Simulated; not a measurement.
## From PBEsol to G0W0: Ge2H (hydrogen-terminated (111) film, 4 layers)

Wanted: the gap of Ge2H (hydrogen-terminated (111) film, 4 layers) with a many-body correction, and the time that it takes.

Method: PBEsol, then G0W0 on it, plane waves, PAW.

### 1. Starting point

The cell holds 6 atoms: 4 Ge and 2 H. Its edges and angles: a = 4.001 Å, b = 4.001 Å, c = 41.600 Å, α = 90.0°, β = 90.0°, γ = 120.0°. It derives from Ge. Vacuum lies along c.

The start is a generated structure, not a measured one. The Coulomb interaction is cut off across the vacuum.

The logs state that the PAW files were generated under PBE.

### 2. Relaxation

The structure is relaxed first.

This step: DFT, PBEsol, plane waves, PAW; PAW set soft_1.

Contents of input.yaml:

```yaml
crystal:
  lattice:
    - [4.000810168, 0.0, 0.0]
    - [-2.000405084, 3.4648032412, 0.0]
    - [0.0, 0.0, 41.6]
  atoms:
    - { symbol: Ge, position: [0.333333333, 0.666666667, 0.4509217575] }
    - { symbol: Ge, position: [0.0, 0.0, 0.4705530541] }
    - { symbol: Ge, position: [0.0, 0.0, 0.5294469459] }
    - { symbol: Ge, position: [0.666666667, 0.333333333, 0.5490782425] }
    - { symbol: H, position: [0.333333333, 0.666666667, 0.4136621424] }
    - { symbol: H, position: [0.666666667, 0.333333333, 0.5863378576] }
  periodic: [true, true, false]
kpoints:
  mp_grid: { grid: [6, 6, 1] }
hamiltonian:
  xc: pbesol
  pseudopotentials: { kind: paw, paw: { folder: soft_1 }, xc_functional: pbe }
scf:
  occupations: { method: fermi_dirac, width: 0.02 }
relax:
  f_tol: 0.02
  max_steps: 100
```

Run with:

```bash
dft run input.yaml --threads 3 --pin off --max-ram 92160MiB --backend cuda --events-out ev --progress --plain --runs-dir out --devices 1 --max-vram 13GiB
```

Numbers of over 12 decimals in the logs are rounded to 6 here.

The program printed:

```text
GPUs: using 1 of 1 available (devices: 1).
Engine: dft, x86_64-unknown-linux-gnu
Pseudopotentials: kind: paw
Pseudopotential: Ge, paw, valence charge 14, recommended cutoff 420 eV (normal), soft_1/Ge.paw
Pseudopotential: H, paw, valence charge 1, recommended cutoff 420 eV (normal), soft_1/H.paw
Functional definition: PBEsol
  exchange = pbesol_x
  correlation = pbesol_c
device memory: the entry about to start is reckoned to put 4.5 GiB on a device that reports 41.7 GiB free (of which the cap on the GPU budget leaves the run 13.0 GiB)
GPU FFT provider: cuFFT
GPU libraries: cuBLAS 13.8.2, cuFFT 12.4.0, cuSOLVER 12.3.4
Crystal: 6 atoms, lattice volume = 576.660 Å³
Basis set: ecut = 420 eV, 11371 PW (Γ), exchange–correlation on 54×54×576 points (8 copies of the dense FFT grid, shifted against one another)
Bands: 35, of which v1, the nominal top of the filled ones, is band 29 counted from 1 (28 counted from 0)
Symmetry: 12 space group operations
Space group: P-3m1 (ITA 164), of the structure as read, at distance tolerance 8.3e-5 Å
k-points: 7 of 36
Non-local potential: Ge, projectors of the file, l = 0: 2, l = 1: 2, l = 2: 3, l = 3: 1
Non-local potential: H, projectors of the file, l = 0: 2, l = 1: 1
PAW form: soft (Blöchl's): semilocal exchange-correlation on the pseudo side does not see the compensation charge
PAW frozen core: Ge, regenerated for the run's functional, and the local potential with it (the file was generated under x = pbe(κ = 0.804, μ = 0.219515), c = pbe(β = 0.066725))
PAW one-centre angular grid: Ge, 590 points (default); XC on 64 Gauss nodes
PAW one-centre angular grid: H, 110 points (default); XC on 64 Gauss nodes
Initial density: superposition of atomic densities (neutral atoms: chi_scale 0, normalization atom)
Initial wavefunctions: pseudopotential atomic-orbital guess
GPU buffer pool allocated for 209952 grid points (all kernels)
GPU transforms: local potential and band sums: pruned to the plane-wave sphere, on 27×27×288
Functional: x = pbesol(κ = 0.804, μ = 0.123457), c = pbesol(β = 0.046)
SCF iter   1: F=—  HF=-17045.268874 eV  |F-HF|=—  |Δ(HF+E_count)|=         —  Δρ=2.09e-2  dr2=2.13e0  ethr=3.10e-3  ⟨swp⟩=12.6  Hψ=1330  notcnv=0
preconditioner: auto → Resta (q_TF=auto, 1.861 Å⁻¹)  ε∞=1.3  [insulator: Δε(μ)=0.837 eV  Ē_g=21.886 eV  σ=0.020 eV  W_gap=1.00  n_scr=54 (ndim 8)  ℏωp=11.8 eV  f_vac=0.774  D(μ)=0.00/eV (n_scr^D=0)  ε∞_Penn≈1.3  vacuum switching on, ρ_ref=3.5e-2 e/Å³]
SCF iter   2: F=—  HF=-17044.781085 eV  |F-HF|=—  |Δ(HF+E_count)|=   4.88e-1  Δρ=9.13e-3  dr2=3.92e-1  ethr=3.10e-3  ⟨swp⟩=3.0  Hψ=380  notcnv=0  defer=11
SCF iter   3: F=—  HF=-17044.699664 eV  |F-HF|=—  |Δ(HF+E_count)|=   8.14e-2  Δρ=1.25e-3  dr2=2.86e-2  ethr=6.75e-4  ⟨swp⟩=4.4  Hψ=395  notcnv=0  defer=11
SCF iter   4: F=—  HF=-17044.694545 eV  |F-HF|=—  |Δ(HF+E_count)|=   5.12e-3  Δρ=7.25e-4  dr2=6.50e-3  ethr=4.94e-5  ⟨swp⟩=4.3  Hψ=404  notcnv=0  defer=11
SCF iter   5: F=—  HF=-17044.693835 eV  |F-HF|=—  |Δ(HF+E_count)|=   7.10e-4  Δρ=2.31e-4  dr2=3.48e-4  ethr=1.12e-5  ⟨swp⟩=3.0  Hψ=363  notcnv=0  defer=11
SCF iter   6: F=—  HF=-17044.693829 eV  |F-HF|=—  |Δ(HF+E_count)|=   5.97e-6  Δρ=4.72e-5  dr2=1.97e-5  ethr=5.99e-7  ⟨swp⟩=3.3  Hψ=448  notcnv=0  defer=11
SCF iter   7: F=-17044.693831 eV  HF=-17044.693831 eV  |F-HF|=2.21e-7  |Δ(HF+E_count)|=   1.98e-6  Δρ=9.19e-6  dr2=4.44e-7  ethr=1.72e-8  ⟨swp⟩=6.0  Hψ=1005  notcnv=0
SCF 1 converged in 7 iterations: F = -17044.693831 eV  dr2 = 4.44e-7
  greatest PAW one-centre occupation: 0.998 electrons in one spin orbital (limit 2), on the Ge atom at site 3 (counted from 0), in its partial waves of l = 2
relax step   1: F+E_penalty+E_count = -17044.69383093 eV  Δ(F+E_penalty+E_count) = +0.000e0 eV  max|allowed force component| = 2.761e-1 eV/Å  Δτ_max = 0.0000 Å  (7 SCF iters, dr2 threshold 1.00e-5 eV, accepted)
[...]
relax step   2: F+E_penalty+E_count = -17044.70076876 eV  Δ(F+E_penalty+E_count) = -6.938e-3 eV  max|allowed force component| = 1.382e-1 eV/Å  Δτ_max = 0.0674 Å  (6 SCF iters, dr2 threshold 4.76e-6 eV, accepted)
[...]
relax step   3: F+E_penalty+E_count = -17044.70441817 eV  Δ(F+E_penalty+E_count) = -3.649e-3 eV  max|allowed force component| = 8.182e-3 eV/Å  Δτ_max = 0.0250 Å  (5 SCF iters, dr2 threshold 1.19e-6 eV, accepted)
[...]
relax step   4: F+E_penalty+E_count = -17044.70441839 eV  Δ(F+E_penalty+E_count) = -2.255e-7 eV  max|allowed force component| = 8.175e-3 eV/Å  Δτ_max = 0.0000 Å  (3 SCF iters, accepted)
SCF converged after 3 iterations
Free energy (F): -17044.704418 eV
Harris-Foulkes:  -17044.704418 eV  (|F-HF|=1.31e-8)
Internal energy: -17044.704418 eV  (E = F + TS)
E sigma→0 (E₀):  -17044.704418 eV
Fermi energy:    -4.179853 eV
--- Per-component energies (eV) ---
  E_band       = -1329.057447
  E_kinetic    = 396.965092
  E_local      = -191961.993941  (includes V_loc(G=0)·N_el)
  E_nonlocal   = 881.566789
  E_hartree    = 95404.912110
  E_xc         = -300.381583
  E_vxc        = -281.517083  (∫ρ·V_xc dr)
  E_paw        = -7893.924023  (= ΣΔE_a)
  E_vpaw       = -1173.926534  (= ΣTr[D̂ρ^β])
  E_aug_tail   = -0.001730  (compensation charges beyond the density's cutoff)
  E_ewald      = 86424.481115
  E_core_change = 3.671751  (= ΣΔE_core)
  E_smearing   = -0.000000  (= −TS)
  E_closure    = 0.000000  (closes the sum)
  Σ components = -17044.704418   (vs F -17044.704418, Δ=0.00e0)
--- Forces (eV/Å), atoms counted from 1 ---
  atom   1  Ge    -0.00000000     0.00000000     0.00084294
  atom   2  Ge     0.00000000    -0.00000000     0.00817508
  atom   3  Ge     0.00000000     0.00000000    -0.00817508
  atom   4  Ge    -0.00000000    -0.00000000    -0.00084294
  atom   5  H     -0.00000000    -0.00000000    -0.00296974
  atom   6  H      0.00000000     0.00000000     0.00296974
  max |Σ_I F_I| component: 1.85e-17 eV/Å
--- Relaxed structure (4 steps of the walk, 4 accepted, 0 SCFs on fresh bases) ---
  F+E_penalty+E_count = -17044.70441839 eV   max|allowed force component| = 8.175e-3 eV/Å
  cell:  # Å, volume = 576.6600 Å³
    - [4.000810, 0.0, 0.0]
    - [-2.000405, 3.464803, 0.0]
    - [0.0, 0.0, 41.6]
  atoms:
    - { symbol: Ge, position: [0.333333, 0.666667, 0.451954] }
    - { symbol: Ge, position: [1.3345294254330389e-19, 0, 0.470726] }
    - { symbol: Ge, position: [-1.3345294254330396e-19, 0, 0.529274] }
    - { symbol: Ge, position: [0.666667, 0.333333, 0.548046] }
    - { symbol: H, position: [0.333333, 0.666667, 0.414655] }
    - { symbol: H, position: [0.666667, 0.333333, 0.585345] }
```

Wall time 13 s (1 × NVIDIA H100 80GB HBM3 (shared by 6 runs) with 3 threads of AMD EPYC 7R13 (Zen 3), shared host); peak memory 1 GiB.

The steps of the relaxation:

| step | energy less that of the first step (eV) | largest force component (eV/Å) |
| --- | --- | --- |
| 1 | 0.0000 | 0.2761 |
| 2 | -0.0069 | 0.1382 |
| 3 | -0.0106 | 0.0082 |
| 4 | -0.0106 | 0.0082 |

Forces are held to the 12 operations that the run works with; a distortion that breaks them can't arise in this run.

The atoms that moved most (Å):

| atom | dx | dy | dz | length |
| --- | --- | --- | --- | --- |
| Ge1 | 0.000 | 0.000 | 0.043 | 0.043 |
| Ge4 | 0.000 | 0.000 | -0.043 | 0.043 |
| H6 | 0.000 | 0.000 | -0.041 | 0.041 |
| H5 | 0.000 | 0.000 | 0.041 | 0.041 |
| Ge3 | 0.000 | 0.000 | -0.007 | 0.007 |
| Ge2 | 0.000 | 0.000 | 0.007 | 0.007 |

The relaxed structure:

```cif
data_structure
_symmetry_space_group_name_H-M 'P 1'
_symmetry_Int_Tables_number 1
_cell_length_a 4.0008
_cell_length_b 4.0008
_cell_length_c 41.6000
_cell_angle_alpha 90.000
_cell_angle_beta 90.000
_cell_angle_gamma 120.000
_cell_volume 576.66
loop_
_atom_site_label
_atom_site_type_symbol
_atom_site_fract_x
_atom_site_fract_y
_atom_site_fract_z
_atom_site_occupancy
Ge1 Ge 0.33333 0.66667 0.45195 1
Ge2 Ge 0.00000 0.00000 0.47073 1
Ge3 Ge 0.00000 0.00000 0.52927 1
Ge4 Ge 0.66667 0.33333 0.54805 1
H5 H 0.33333 0.66667 0.41465 1
H6 H 0.66667 0.33333 0.58535 1
```

### 3. Bands along the symmetry lines

Levels along a band path and on the mesh show where this functional puts the band edges.

The cell differs from the one that the last finished run ended in (c 41.600 → 37.400 Å).

Contents of input.yaml:

```yaml
crystal:
  lattice:
    - [4.000810168, 0.0, 0.0]
    - [-2.000405084, 3.4648032412, 0.0]
    - [0.0, 0.0, 37.4]
  atoms:
    - { symbol: Ge, position: [0.3333333333, 0.6666666667, 0.4465588869] }
    - { symbol: Ge, position: [0.0, 0.0, 0.4674390571] }
    - { symbol: Ge, position: [0.0, 0.0, 0.5325609429] }
    - { symbol: Ge, position: [0.6666666667, 0.3333333333, 0.5534411131] }
    - { symbol: H, position: [0.3333333333, 0.6666666667, 0.405070777] }
    - { symbol: H, position: [0.6666666667, 0.3333333333, 0.594929223] }
  periodic: [true, true, false]
kpoints:
  mp_grid: { grid: [6, 6, 1] }
  band_path:
    path:
      - [0, 0, 0]
      - [0.5, 0, 0]
      - [0.3333333333333, 0.3333333333333, 0]
      - [0, 0, 0]
    npoints: 10
hamiltonian:
  xc: pbesol
  pseudopotentials: { kind: paw, paw: { folder: soft_1 }, xc_functional: pbe }
scf:
  occupations: { method: fermi_dirac, width: 0.02 }
  n_extra_bands: 6
output:
  eigenvalues: true
  forces: true
  stress: true
  write_density: true
  write_potential: true
  elf: true
  volumetric_format: npy
```

The program printed:

```text
[...]
GPUs: using 1 of 1 available (devices: 1).
[...]
GPU FFT provider: cuFFT
GPU libraries: cuBLAS 13.8.2, cuFFT 12.4.0, cuSOLVER 12.3.4
Crystal: 6 atoms, lattice volume = 518.440 Å³
Basis set: ecut = 420 eV, 10229 PW (Γ), exchange–correlation on 54×54×500 points (8 copies of the dense FFT grid, shifted against one another)
Bands: 35, of which v1, the nominal top of the filled ones, is band 29 counted from 1 (28 counted from 0)
Symmetry: 12 space group operations
[...]
k-points: 7 of 36
[...]
GPU buffer pool allocated for 182250 grid points (all kernels)
[...]
SCF iter   1: F=—  HF=-17045.284846 eV  |F-HF|=—  |Δ(HF+E_count)|=         —  Δρ=2.21e-2  dr2=2.15e0  ethr=3.10e-3  ⟨swp⟩=11.9  Hψ=1322  notcnv=0
[...]
SCF iter   8: F=-17044.704429 eV  HF=-17044.704429 eV  |F-HF|=1.26e-9  |Δ(HF+E_count)|=   1.32e-7  Δρ=2.99e-6  dr2=4.26e-8  ethr=1.72e-10  ⟨swp⟩=24.7  Hψ=2751  notcnv=0
SCF 1 converged in 8 iterations: F = -17044.704429 eV  dr2 = 4.26e-8
[...]
NSCF: frozen V_eff on 31 k-points
WARN: The output density's exchange-correlation potential varies sharply where the density is thin. Do not read a vacuum level from v_tot or v_xc, or from such a field of the output density. On a cell that repeats whose density bears no net charge and no dipole along the vacuum's axis use v_es (v_loc + v_h of the components); under efield.dipole_correction with no amplitude use v_es + v_field, which holds any externa [...]
SCF converged after 8 iterations
Free energy (F): -17044.704429 eV
[...]
Internal energy: -17044.704429 eV  (E = F + TS)
E sigma→0 (E₀):  -17044.704429 eV
Fermi energy:    -4.179676 eV
[...]
--- Forces (eV/Å), atoms counted from 1 ---
  atom   1  Ge     0.00000000    -0.00000000     0.00082660
  atom   2  Ge    -0.00000000     0.00000000     0.00823619
  atom   3  Ge    -0.00000000    -0.00000000    -0.00823619
  atom   4  Ge     0.00000000     0.00000000    -0.00082660
  atom   5  H      0.00000000     0.00000000    -0.00303679
  atom   6  H      0.00000000    -0.00000000     0.00303679
  max |Σ_I F_I| component: 1.82e-17 eV/Å
--- 2D stress c σ (N/m, compression-positive) ---
        0.192255       0.000000       0.000000
        0.000000       0.192255       0.000000
        0.000000       0.000000       0.000000
  P = ½ c Tr σ = 0.1923 N/m
--- Band table (eV; the first three rows and the last of 7) ---
  k-point 0: bands = [... 25 lower, -5.2810, -5.2810, -4.5421, -4.5421, -3.8312, -3.4837, -1.3400 (-1.3400°), -1.0520, ... 2 higher]
  k-point 1: bands = [... 25 lower, -6.6205, -6.1343, -5.8572, -5.0221, -2.4685, -2.4607, -1.2975 (-1.2975°), -0.7205 (-0.7205°), ... 2 higher]
  k-point 2: bands = [... 25 lower, -7.8785, -6.6173, -6.4704, -5.7405, -3.0474, -2.8085, -1.5373, -0.4945 (-0.4944°), ... 2 higher]
  k-point 6: bands = [... 25 lower, -8.6477, -7.6997, -7.6997, -6.7998, -1.4792, -1.4054, -1.4054, 1.0308, ... 2 higher]
  ° read free of the cell's end (the report's vacuum.weakly_bound_levels)
```

The job ended after 18 s (1 × NVIDIA H100 80GB HBM3 (shared by 6 runs) with 3 threads; peak memory 1.1 GiB).

In the SCF lines HF is the Harris–Foulkes energy and dr2 the Hartree energy of the density residual, in eV; the loop may stop once dr2 is under the threshold and the program's other checks hold. Hψ counts applications of the Hamiltonian.

Numbers from this step:

| Quantity | Value |
| --- | --- |
| filled bands | 29 |
| gap | 0.7109 eV |
| valence top at | Γ |
| conduction bottom at | Γ |
| least direct gap | 0.7109 eV |
| cell height | 37.40 Å |
| thickness between outer atoms | 7.101 Å |
| ionisation potential (top face) | 4.542 eV |
| electron affinity (top face) | 3.831 eV |

Over mesh and path the gap is 0.711 eV, direct, at k = Γ. The program's warnings for this run: xc potential rough in thin density.

Electronic bands along the path, in eV, zero at the top of the highest nominally filled band:

| point | band 26 | band 27 | band 28 | band 29 | band 30 | band 31 | band 32 | band 33 |
| --- | --- | --- | --- | --- | --- | --- | --- | --- |
| Γ | -0.74 | -0.74 | 0.00 | 0.00 | 0.71 | 1.06 | 3.20 | 3.49 |
| halfway | -2.92 | -1.73 | -1.73 | -0.87 | 1.73 | 1.96 | 3.36 | 4.06 |
| M | -3.56 | -2.37 | -2.19 | -1.48 | 1.38 | 1.55 | 2.41 | 3.99 |
| halfway | -3.44 | -3.37 | -2.50 | -2.13 | 2.58 | 2.88 | 3.10 | 3.96 |
| K | -4.11 | -3.16 | -3.16 | -2.26 | 3.06 | 3.14 | 3.14 | 5.57 |
| halfway | -3.17 | -2.21 | -2.06 | -1.49 | 3.04 | 3.06 | 3.26 | 3.50 |
| Γ | -0.74 | -0.74 | 0.00 | 0.00 | 0.71 | 1.06 | 3.20 | 3.49 |

Valence density in the ca plane at fractional y = 0.333, with atoms of Ge and H within 0.2 Å of it. It is the smooth field of the valence electrons, not physical close to the nuclei.

Ten steps, logarithmic in the rise over the least value, from '0' (0 e/Å³) to '9' (34 e/Å³), each cell a mean:
```
00000000000000000000000000000000011110000000
00000000000000000000000000000000012331110000
00000000000000000000000000000000025873222100
00000000000000000000000000000000027994233100
00000000000000000000000000000000015763221000
00000000000000000000000000000000012321110000
00000000000000000000000000000000011110000000
00000000000000000000000011110000011100000000
00000000000000000000000111110000011000000000
00000000000000000000000111110000011000000000
00000000000000000000000011110000011100000000
```
Columns run along c (16.0 Å, from fractional 0.21 to 0.64 of the cell), rows up along a (4.0 Å). Atoms in or near the plane, at fractional coordinates: Ge at (0.55, 0.67), H at (0.59, 0.67).

Electrostatic potential energy in the ca plane at fractional y = 0.333, with atoms of Ge and H within 0.2 Å of it. With pseudopotentials it is smooth inside the atoms' cores, unlike the true potential.

Ten even steps from '0' (-24 eV) to '9' (0 eV), each cell a mean:
```
99999999888889999875568999999999999999999999
99999999999999998730005788999999999999999999
99999999999999998500001425899999999999999999
99999999999999998400001201899999999999999999
99999999999999998600002536999999999999999999
99999999999999998741016889999999999999999999
99999999888889998876678999999999999999999999
99999998777788998777889999999999999999999999
99999998766678888777899999999999999999999999
99999998766678888777899999999999999999999999
99999998877788998877889999999999999999999999
```
Columns run along c (16.0 Å, from fractional 0.36 to 0.79 of the cell; values clipped at the 3rd and 97th percentile), rows up along a (4.0 Å). Atoms in or near the plane, at fractional coordinates: Ge at (0.55, 0.67), H at (0.59, 0.67).

[end of part 1 of 2]

[Paths, hosts, dates, memory and timing lines, banners, echoed tables and standing remarks are left out of the program output.]

[Logs are printed without paths, hosts, clocks, repeated set-up lines and the standing remarks that a program may print on its own settings, such as how far it seeks lower states.]

[Runs of the session that timed out or met a known fault of the program may be left out.]

[Cells called generated may have been cut or substituted from an entry of the Crystallography Open Database or the Materials Project.]

[Hosts, paths, dates, database ids (printed as entryN), source tags and the programs' standing remarks are cut or masked in the printed files.]
